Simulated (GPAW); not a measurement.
**1T-GeSe2 monolayer in an electric field**

Wanted: the out-of-plane polarisability of 1T-GeSe2 monolayer.

Method: GPAW, PAW setups; layer in a repeated cell with vacuum, relaxation of atoms and in-plane cell, in the first sound run; inputs show where later runs differ, in GPAW 26.7.0.

## (1) The starting structure

The cell holds 3 atoms: 2 Se and 1 Ge. Its edges and angles: a = 3.289 Å, b = 3.289 Å, c = 20.596 Å, α = 90.0°, β = 90.0°, γ = 120.0°. Vacuum lies along c.

## (2) Relaxation

The atoms are relaxed first, since the surface dipole, and with it the work function, follows the positions of the outer layers.

Contents of run.py:

```python
import json
import numpy as np
from ase import Atoms
from ase.filters import FrechetCellFilter
from ase.optimize import BFGS
from gpaw import GPAW, PW

slab = Atoms(
    ['Se', 'Ge', 'Se'],
    positions=[
        [1.64437, 0.94938, 9.00000],
        [0.00000, 0.00000, 10.29797],
        [-0.00000, 1.89875, 11.59594]],
    cell=[[3.28874, 0.0, 0.0], [-1.64437, 2.84813, 0.0], [0.0, 0.0, 20.5959]],
    pbc=[True, True, True])

slab.calc = GPAW(mode=PW(600), xc='PBE', kpts={'size': (12, 12, 1), 'gamma': True},
                 occupations={'name': 'fermi-dirac', 'width': 0.05}, nbands='200%',
                 convergence={'density': 1e-05}, maxiter=200,
                 symmetry={'tolerance': 1e-3}, txt='slab.txt')
result = {}
# The in-plane cell is free; stress needs a cell that repeats along all three vectors
path = []
opt = BFGS(FrechetCellFilter(slab, mask=[1, 1, 0, 0, 0, 1]), maxstep=0.2)
opt.attach(lambda: path.append((slab.get_potential_energy(), slab.positions.tolist(), slab.get_forces().tolist())))
result['relaxed'] = bool(opt.run(fmax=0.02, steps=45))
result['path'] = path
result['cell'] = slab.cell.tolist()
print('in-plane lattice', slab.cell.cellpar().round(4)[[0, 1, 5]])
energy = slab.get_potential_energy()
fermi = slab.calc.get_fermi_level()
v = slab.calc.get_electrostatic_potential().mean((0, 1)) - fermi
n = slab.calc.get_pseudo_density().mean((0, 1))
L = slab.cell[2, 2]
z = np.arange(len(v)) * L / len(v)
low, high = slab.positions[:, 2].min(), slab.positions[:, 2].max()
below, above = np.interp([low - 6.8, high + 6.8], z, v)
slopes = [np.interp(x, z, np.gradient(v, z)) for x in (low - 6.8, high + 6.8)]
eps = np.array([[slab.calc.get_eigenvalues(k, s) for k in range(len(slab.calc.get_ibz_k_points()))]
                for s in range(slab.calc.get_number_of_spins())]) - fermi
top, bottom = eps[eps < 0].max(), eps[eps > 0].min()
dipole = slab.get_dipole_moment()[2]
print(f'energy {energy:.4f} eV, Fermi level {fermi:.4f} eV, dipole {dipole:.5f} e A')
print(f'potential 6.8 A off the faces, from the Fermi level: lower {below:.4f} eV, upper {above:.4f} eV')
print(f'slope of the potential there: lower {slopes[0]:.5f}, upper {slopes[1]:.5f} eV/A')
print(f'nearest levels on the mesh: {top:.4f} and {bottom:.4f} eV')
print('magnetic moment', round(slab.get_magnetic_moment(), 3))
result.update(energy=energy, fermi=fermi, dipole=dipole, below=below, above=above, slopes=slopes, edges=[top, bottom],
              z=z.tolist(), v=v.tolist(), n=n.tolist(), positions=slab.positions.tolist(),
              forces=slab.get_forces(apply_constraint=False).tolist(), moments=slab.get_magnetic_moments().tolist())
json.dump(result, open('result.json', 'w'))
```

Launch:

```
OMP_NUM_THREADS=1 OPENBLAS_NUM_THREADS=1 python run.py
```

What it wrote:

```text
Step          Energy          fmax
BFGS:    0       -9.572749        5.795111
BFGS:    1      -10.915992        3.208901
BFGS:    2      -11.763892        1.134824
BFGS:    3      -11.877847        0.475432
BFGS:    4      -11.892684        0.217850
BFGS:    5      -11.895739        0.210658
BFGS:    6      -11.900594        0.206824
BFGS:    7      -11.904448        0.128304
BFGS:    8      -11.905941        0.033409
BFGS:    9      -11.906106        0.007814
in-plane lattice [  3.6244   3.6244 120.    ]
energy -11.9017 eV, Fermi level -2.3358 eV, dipole 0.00122 e A
potential 6.8 A off the faces, from the Fermi level: lower 5.6083 eV, upper 5.6070 eV
slope of the potential there: lower 0.00024, upper 0.00042 eV/A
nearest levels on the mesh: -0.0440 and 0.0713 eV
magnetic moment 0.0
```

Wall time 3.9 min (1 thread of Intel Xeon Platinum 8488C (Sapphire Rapids), shared host); peak memory 0.36 GiB.

This step gave:

```
dipole along the normal                    : 0.001216 e·Å
levels nearest the Fermi level on the mesh : -0.04398, 0.07132 eV from the Fermi level
```

Electrostatic potential energy of an electron (without an applied field's), less the Fermi level, planar mean against z:

z (Å), electrostatic potential energy of an electron (without an applied field's), less the Fermi level, planar mean (eV) and a bar from the least value:
```
      0.0        5.6 ##############################
      0.5        5.6 ##############################
      1.0        5.6 ##############################
      1.5        5.6 ##############################
      2.0        5.6 ##############################
      2.5        5.6 ##############################
      3.0        5.6 ##############################
      3.5        5.6 ##############################
      4.0        5.6 ##############################
      4.5        5.6 ##############################
      5.0        5.6 ##############################
      5.5        5.6 ##############################
      6.0        5.6 ##############################
      6.5        5.6 ##############################
      7.0        5.4 ##############################
      7.5        4.6 ############################
      8.0        1.1 #######################
      8.5      -10.4 ####
      9.0      -13.0 
      9.5       -4.1 ###############
     10.0       -9.5 ######
     10.5      -11.3 ###
     11.0       -4.1 ###############
     11.5      -10.5 ####
     12.0      -13.2 
     12.5       -0.3 #####################
     13.0        4.2 ############################
     13.5        5.3 #############################
     14.0        5.5 ##############################
     14.5        5.6 ##############################
     15.0        5.6 ##############################
     15.5        5.6 ##############################
     16.0        5.6 ##############################
     16.5        5.6 ##############################
     17.0        5.6 ##############################
     17.5        5.6 ##############################
     18.0        5.6 ##############################
     18.5        5.6 ##############################
     19.0        5.6 ##############################
     19.5        5.6 ##############################
     20.0        5.6 ##############################
     20.5        5.6 ##############################
```

The pseudo valence density, planar mean oscillates, so the rows of the table below give means over windows of 0.86 Å about each position, cut where the curve ends. Its maxima inside the range that stand out by 2 % of the span (Å: e/Å³): 8.41: 0.321, 9.27: 0.392, 11.33: 0.392, 12.19: 0.321. Its minima: 8.75: 0.180, 10.30: 0.0291, 11.84: 0.180.

Pseudo valence density, planar mean against z; means over each step:

z (Å), pseudo valence density, planar mean (e/Å³) and a bar:
```
     4.73      0.000 
     5.59      0.000 
     6.45      0.003 
     7.31      0.038 ####
     8.17      0.232 #######################
     9.03      0.303 ##############################
     9.89      0.244 ########################
    10.75      0.259 ##########################
    11.61      0.298 #############################
    12.47      0.223 ######################
    13.33      0.033 ###
    14.19      0.003 
    15.05      0.000 
    15.91      0.000
```

The relaxation lowered the energy of the cell by 2.33 eV (energies extrapolated to zero smearing; the optimiser's log prints free energies). The largest force left on a free atom is 0.0016 eV/Å.

## (3) The slab's potential

With the geometry fixed, the planar mean of the potential gives the vacuum level on each side.

This step: GPAW, PAW setups; slab in vacuum (GPAW 26.7.0).

The cell differs from the one that the last finished run ended in (c 20.596 → 21.035 Å).

Edit run.py of step 2 so:

```diff
@@ -3,4 +3,2 @@
 from ase import Atoms
-from ase.filters import FrechetCellFilter
-from ase.optimize import BFGS
 from gpaw import GPAW, PW
@@ -10,21 +8,14 @@
     positions=[
-        [1.64437, 0.94938, 9.00000],
-        [0.00000, 0.00000, 10.29797],
-        [-0.00000, 1.89875, 11.59594]],
-    cell=[[3.28874, 0.0, 0.0], [-1.64437, 2.84813, 0.0], [0.0, 0.0, 20.5959]],
-    pbc=[True, True, True])
+        [1.81220, 1.04628, 9.00000],
+        [0.00000, 0.00000, 10.51730],
+        [0.00000, 2.09255, 12.03460]],
+    cell=[[3.62441, -0.0, 0.0], [-1.8122, 3.13883, 0.0], [0.0, 0.0, 21.0346]],
+    pbc=[True, True, False])
 
-slab.calc = GPAW(mode=PW(600), xc='PBE', kpts={'size': (12, 12, 1), 'gamma': True},
+slab.calc = GPAW(mode=PW(400), xc='PBE', kpts={'size': (12, 12, 1), 'gamma': True},
                  occupations={'name': 'fermi-dirac', 'width': 0.05}, nbands='200%',
                  convergence={'density': 1e-05}, maxiter=200,
+                 poissonsolver={'dipolelayer': 'xy'},
                  symmetry={'tolerance': 1e-3}, txt='slab.txt')
 result = {}
-# The in-plane cell is free; stress needs a cell that repeats along all three vectors
-path = []
-opt = BFGS(FrechetCellFilter(slab, mask=[1, 1, 0, 0, 0, 1]), maxstep=0.2)
-opt.attach(lambda: path.append((slab.get_potential_energy(), slab.positions.tolist(), slab.get_forces().tolist())))
-result['relaxed'] = bool(opt.run(fmax=0.02, steps=45))
-result['path'] = path
-result['cell'] = slab.cell.tolist()
-print('in-plane lattice', slab.cell.cellpar().round(4)[[0, 1, 5]])
 energy = slab.get_potential_energy()
```

What it wrote:

```text
energy -11.8794 eV, Fermi level -2.4046 eV, dipole 0.00081 e A
potential 6.8 A off the faces, from the Fermi level: lower 5.6085 eV, upper 5.6085 eV
slope of the potential there: lower -0.00011, upper 0.00011 eV/A
nearest levels on the mesh: -0.0442 and 0.0718 eV
magnetic moment 0.0
```

The job ended after 18 s (1 thread; peak memory 0.2 GiB).

Numbers from this step:

| Quantity | Value |
| --- | --- |
| dipole along the normal | 8.08e-4 e·Å |
| levels nearest the Fermi level on the mesh | -0.04422, 0.07178 eV from the Fermi level |
| upper work function | 5.608 eV |
| lower work function | 5.608 eV |

Electrostatic potential energy of an electron (without an applied field's), less the Fermi level, planar mean against z:

| z (Å) | electrostatic potential energy of an electron (without an applied field's), less the Fermi level, planar mean (eV) |
| --- | --- |
| 0.0 | 5.61 |
| 0.5 | 5.61 |
| 1.0 | 5.61 |
| 1.5 | 5.61 |
| 2.0 | 5.61 |
| 2.5 | 5.61 |
| 3.0 | 5.61 |
| 3.5 | 5.61 |
| 4.0 | 5.61 |
| 4.5 | 5.61 |
| 5.0 | 5.61 |
| 5.5 | 5.61 |
| 6.0 | 5.60 |
| 6.5 | 5.58 |
| 7.0 | 5.48 |
| 7.5 | 5.07 |
| 8.0 | 3.22 |
| 8.5 | -4.05 |
| 9.0 | -16.0 |
| 9.5 | -6.41 |
| 10.0 | -5.65 |
| 10.5 | -13.3 |
| 11.0 | -6.18 |
| 11.5 | -5.80 |
| 12.0 | -16.0 |
| 12.5 | -4.96 |
| 13.0 | 2.98 |
| 13.5 | 5.01 |
| 14.0 | 5.47 |
| 14.5 | 5.58 |
| 15.0 | 5.60 |
| 15.5 | 5.61 |
| 16.0 | 5.61 |
| 16.5 | 5.61 |
| 17.0 | 5.61 |
| 17.5 | 5.61 |
| 18.0 | 5.61 |
| 18.5 | 5.61 |
| 19.0 | 5.61 |
| 19.5 | 5.61 |
| 20.0 | 5.61 |
| 20.5 | 5.61 |

The pseudo valence density, planar mean oscillates, so the rows of the table below give means over windows of 0.86 Å about each position, cut where the curve ends. Its maxima inside the range that stand out by 2 % of the span (Å: e/Å³): 8.59: 0.321, 9.44: 0.393, 11.59: 0.393, 12.45: 0.321. Its minima: 9.01: 0.182, 10.52: 0.0292, 12.02: 0.182.

Table of pseudo valence density, planar mean by z; means over each step:

z (Å), pseudo valence density, planar mean (e/Å³) and a bar:
```
     4.73      0.000 
     5.59      0.000 
     6.45      0.002 
     7.31      0.020 ##
     8.17      0.177 ################
     9.03      0.280 #########################
     9.89      0.318 #############################
    10.75      0.191 #################
    11.61      0.332 ##############################
    12.47      0.249 ######################
    13.33      0.062 ######
    14.19      0.005 
    15.05      0.000 
    15.91      0.000
```

The potential is flat to 1.1e-4 eV/Å where it is read, so the vacuum is wide enough.

## (4) In a field

A uniform field along the normal polarises the slab; the atoms stay fixed, so this is the electronic response alone.

Edit run.py of step 3 so:

```diff
@@ -4,2 +4,3 @@
 from gpaw import GPAW, PW
+from gpaw.external import ConstantElectricField
 
@@ -18,2 +19,3 @@
                  poissonsolver={'dipolelayer': 'xy'},
+                 external=ConstantElectricField(-0.2, [0, 0, 1]),
                  symmetry={'tolerance': 1e-3}, txt='slab.txt')
```

What it wrote:

```text
energy -11.8861 eV, Fermi level -2.4065 eV, dipole -0.06629 e A
potential 6.8 A off the faces, from the Fermi level: lower 5.0840 eV, upper 6.1384 eV
slope of the potential there: lower -0.00011, upper 0.00011 eV/A
nearest levels on the mesh: -0.0442 and 0.0717 eV
magnetic moment 0.0
```

Elapsed: 74 s, on 1 thread; peak memory 0.33 GiB.

This step gave:

```
dipole along the normal                                         : -0.06629 e·Å
levels nearest the Fermi level on the mesh                      : -0.04420, 0.07171 eV from the Fermi level
potential below the slab, the applied field's own ramp left out : 5.084 eV from the Fermi level
potential above the slab, the applied field's own ramp left out : 6.138 eV from the Fermi level
```

The electrostatic potential energy of an electron (without an applied field's), less the Fermi level, planar mean by z:

```csv
z (Å),"electrostatic potential energy of an electron (without an applied field's), less the Fermi level, planar mean (eV)"
0.0,5.61
0.5,5.08
1.0,5.08
1.5,5.08
2.0,5.08
2.5,5.08
3.0,5.08
3.5,5.08
4.0,5.08
4.5,5.08
5.0,5.08
5.5,5.08
6.0,5.08
6.5,5.06
7.0,4.97
7.5,4.57
8.0,2.77
8.5,-4.44
9.0,-16.3
9.5,-6.61
10.0,-5.74
10.5,-13.3
11.0,-6.09
11.5,-5.61
12.0,-15.7
12.5,-4.59
13.0,3.44
13.5,5.50
14.0,5.99
14.5,6.10
15.0,6.13
15.5,6.14
16.0,6.14
16.5,6.14
17.0,6.14
17.5,6.14
18.0,6.14
18.5,6.14
19.0,6.14
19.5,6.14
20.0,6.14
20.5,6.14
```

The dipole is now -0.0663 e Å, against 8.1e-4 in the run without a field.

## (5) In a field

Edit run.py of step 4 so:

```diff
@@ -19,3 +19,3 @@
                  poissonsolver={'dipolelayer': 'xy'},
-                 external=ConstantElectricField(-0.2, [0, 0, 1]),
+                 external=ConstantElectricField(-0.1, [0, 0, 1]),
                  symmetry={'tolerance': 1e-3}, txt='slab.txt')
```

What it wrote:

```text
energy -11.8811 eV, Fermi level -2.4051 eV, dipole -0.03314 e A
potential 6.8 A off the faces, from the Fermi level: lower 5.3456 eV, upper 5.8727 eV
slope of the potential there: lower -0.00011, upper 0.00011 eV/A
nearest levels on the mesh: -0.0442 and 0.0718 eV
magnetic moment 0.0
```

The job ended after 74 s (1 thread; peak memory 0.33 GiB).

Numbers from this step:

```yaml
dipole_along_the_normal: -0.03314 e·Å
levels_nearest_the_fermi_level_on_the_mesh: -0.04421, 0.07175 eV from the Fermi level
potential_below_the_slab_the_applied_field_s_own_ramp_left_out: 5.346 eV from the Fermi level
potential_above_the_slab_the_applied_field_s_own_ramp_left_out: 5.873 eV from the Fermi level
```

Table of electrostatic potential energy of an electron (without an applied field's), less the Fermi level, planar mean by z:

```
z (Å)  electrostatic potential energy of an electron (without an applied field's), less the Fermi level, planar mean (eV)
  0.0                                                                                                                5.61
  0.5                                                                                                                5.35
  1.0                                                                                                                5.35
  1.5                                                                                                                5.35
  2.0                                                                                                                5.35
  2.5                                                                                                                5.35
  3.0                                                                                                                5.35
  3.5                                                                                                                5.35
  4.0                                                                                                                5.35
  4.5                                                                                                                5.35
  5.0                                                                                                                5.34
  5.5                                                                                                                5.34
  6.0                                                                                                                5.34
  6.5                                                                                                                5.32
  7.0                                                                                                                5.23
  7.5                                                                                                                4.82
  8.0                                                                                                                2.99
  8.5                                                                                                               -4.24
  9.0                                                                                                               -16.2
  9.5                                                                                                               -6.51
 10.0                                                                                                               -5.70
 10.5                                                                                                               -13.3
 11.0                                                                                                               -6.13
 11.5                                                                                                               -5.70
 12.0                                                                                                               -15.8
 12.5                                                                                                               -4.77
 13.0                                                                                                                3.21
 13.5                                                                                                                5.26
 14.0                                                                                                                5.73
 14.5                                                                                                                5.84
 15.0                                                                                                                5.86
 15.5                                                                                                                5.87
 16.0                                                                                                                5.87
 16.5                                                                                                                5.87
 17.0                                                                                                                5.87
 17.5                                                                                                                5.87
 18.0                                                                                                                5.87
 18.5                                                                                                                5.87
 19.0                                                                                                                5.87
 19.5                                                                                                                5.87
 20.0                                                                                                                5.87
 20.5                                                                                                                5.87
```

The dipole is now -0.0331 e Å, against 8.1e-4 in the run without a field.

## (6) Field on

Edit run.py of step 5 so:

```diff
@@ -19,3 +19,3 @@
                  poissonsolver={'dipolelayer': 'xy'},
-                 external=ConstantElectricField(-0.1, [0, 0, 1]),
+                 external=ConstantElectricField(-0.05, [0, 0, 1]),
                  symmetry={'tolerance': 1e-3}, txt='slab.txt')
```

What it wrote:

```text
energy -11.8798 eV, Fermi level -2.4047 eV, dipole -0.01657 e A
potential 6.8 A off the faces, from the Fermi level: lower 5.4768 eV, upper 5.7404 eV
slope of the potential there: lower -0.00011, upper 0.00011 eV/A
nearest levels on the mesh: -0.0442 and 0.0718 eV
magnetic moment 0.0
```

Wall time 67 s (1 thread); peak memory 0.33 GiB.

[end of part 1 of 2]

[Logs are printed without paths, hosts, clocks, repeated set-up lines and the standing remarks that a program may print on its own settings, such as how far it seeks lower states.]

[Hosts, paths, dates, database ids (printed as entryN), source tags and the programs' standing remarks are cut or masked in the printed files.]
